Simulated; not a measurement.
Computed results, one entry a study.

PbS(001) slab, 2 layers: phonons and vibrational spectra. The cell holds 4 atoms: 2 Pb and 2 S. Cell: a = 4.168 Å, b = 4.168 Å, c = 29.740 Å, α = 90.0°, β = 90.0°, γ = 90.0°. Vacuum lies along c. The calculation used DFT PBEsol, scalar-relativistic, plane waves, PAW, with cutoff 420 eV, 8×8×1 k-mesh, 4×4×1 q-mesh, fixed occupations in one of its runs. The space group after relaxation (within 0.01 Å) is P4/nmm and the area per atom is 4.34 Å². The gap on the k-mesh is 1.73 eV, the highest optical mode at the zone centre (no LO-TO term) is 268 cm⁻¹ and the lowest optical zone-centre mode is 37.0 cm⁻¹. The largest Born charge (third of the trace) is 3.16 e. The lowest mode on the q mesh (acoustic modes at Γ apart) is 22.1 cm⁻¹, the highest frequency on the path or at a solved wavevector is 268 cm⁻¹ and the zero-point energy per atom is 22.8 meV. The heat capacity at 300 K is 24.0 J/(mol atoms K), the vibrational entropy at 300 K is 45.1 J/(mol atoms K) and the imaginary modes on the 4×4×1 q mesh are none. It took 5 runs, 16 min in all on 8 threads of Arm Neoverse N1, shared host (the runs of this entry). The structure is a minimum as far as tested: no mode is imaginary at the 6 irreducible wavevectors of the 4×4×1 mesh, and the softest away from the acoustic zeros lies at 22 cm⁻¹. Without the field, the optical modes at Γ span 37 to 268 cm⁻¹. Values taken over the cell's volume include its vacuum. The program's warnings: phonon interpolation lacks quadrupole term and symmetry narrowed by fft grid. In a sheet or slab the interpolated bending branch near Γ is rough, since the rotational sum rule isn't imposed. Spin-orbit coupling is left out, which can matter for the heavy elements here. The starting cell was built on a prototype and not taken from a measurement. These are harmonic frequencies at zero temperature: anharmonic shifts, linewidths and thermal expansion are left out.

```xyz
4
Lattice="2.9472 2.9472 0.0000 -2.9472 2.9472 0.0000 0.0000 0.0000 29.7400" Properties=species:S:1:pos:R:3
Pb    0.0000    0.0000    6.5822
Pb    0.0000    2.9472    9.3878
S     0.0000    2.9472    6.7253
S     0.0000    0.0000    9.2447
```

[Logs are printed without paths, hosts, clocks, repeated set-up lines and the standing remarks that a program may print on its own settings, such as how far it seeks lower states.]

[Hosts, paths, dates, database ids (printed as entryN), source tags and the programs' standing remarks are cut or masked in the printed files.]
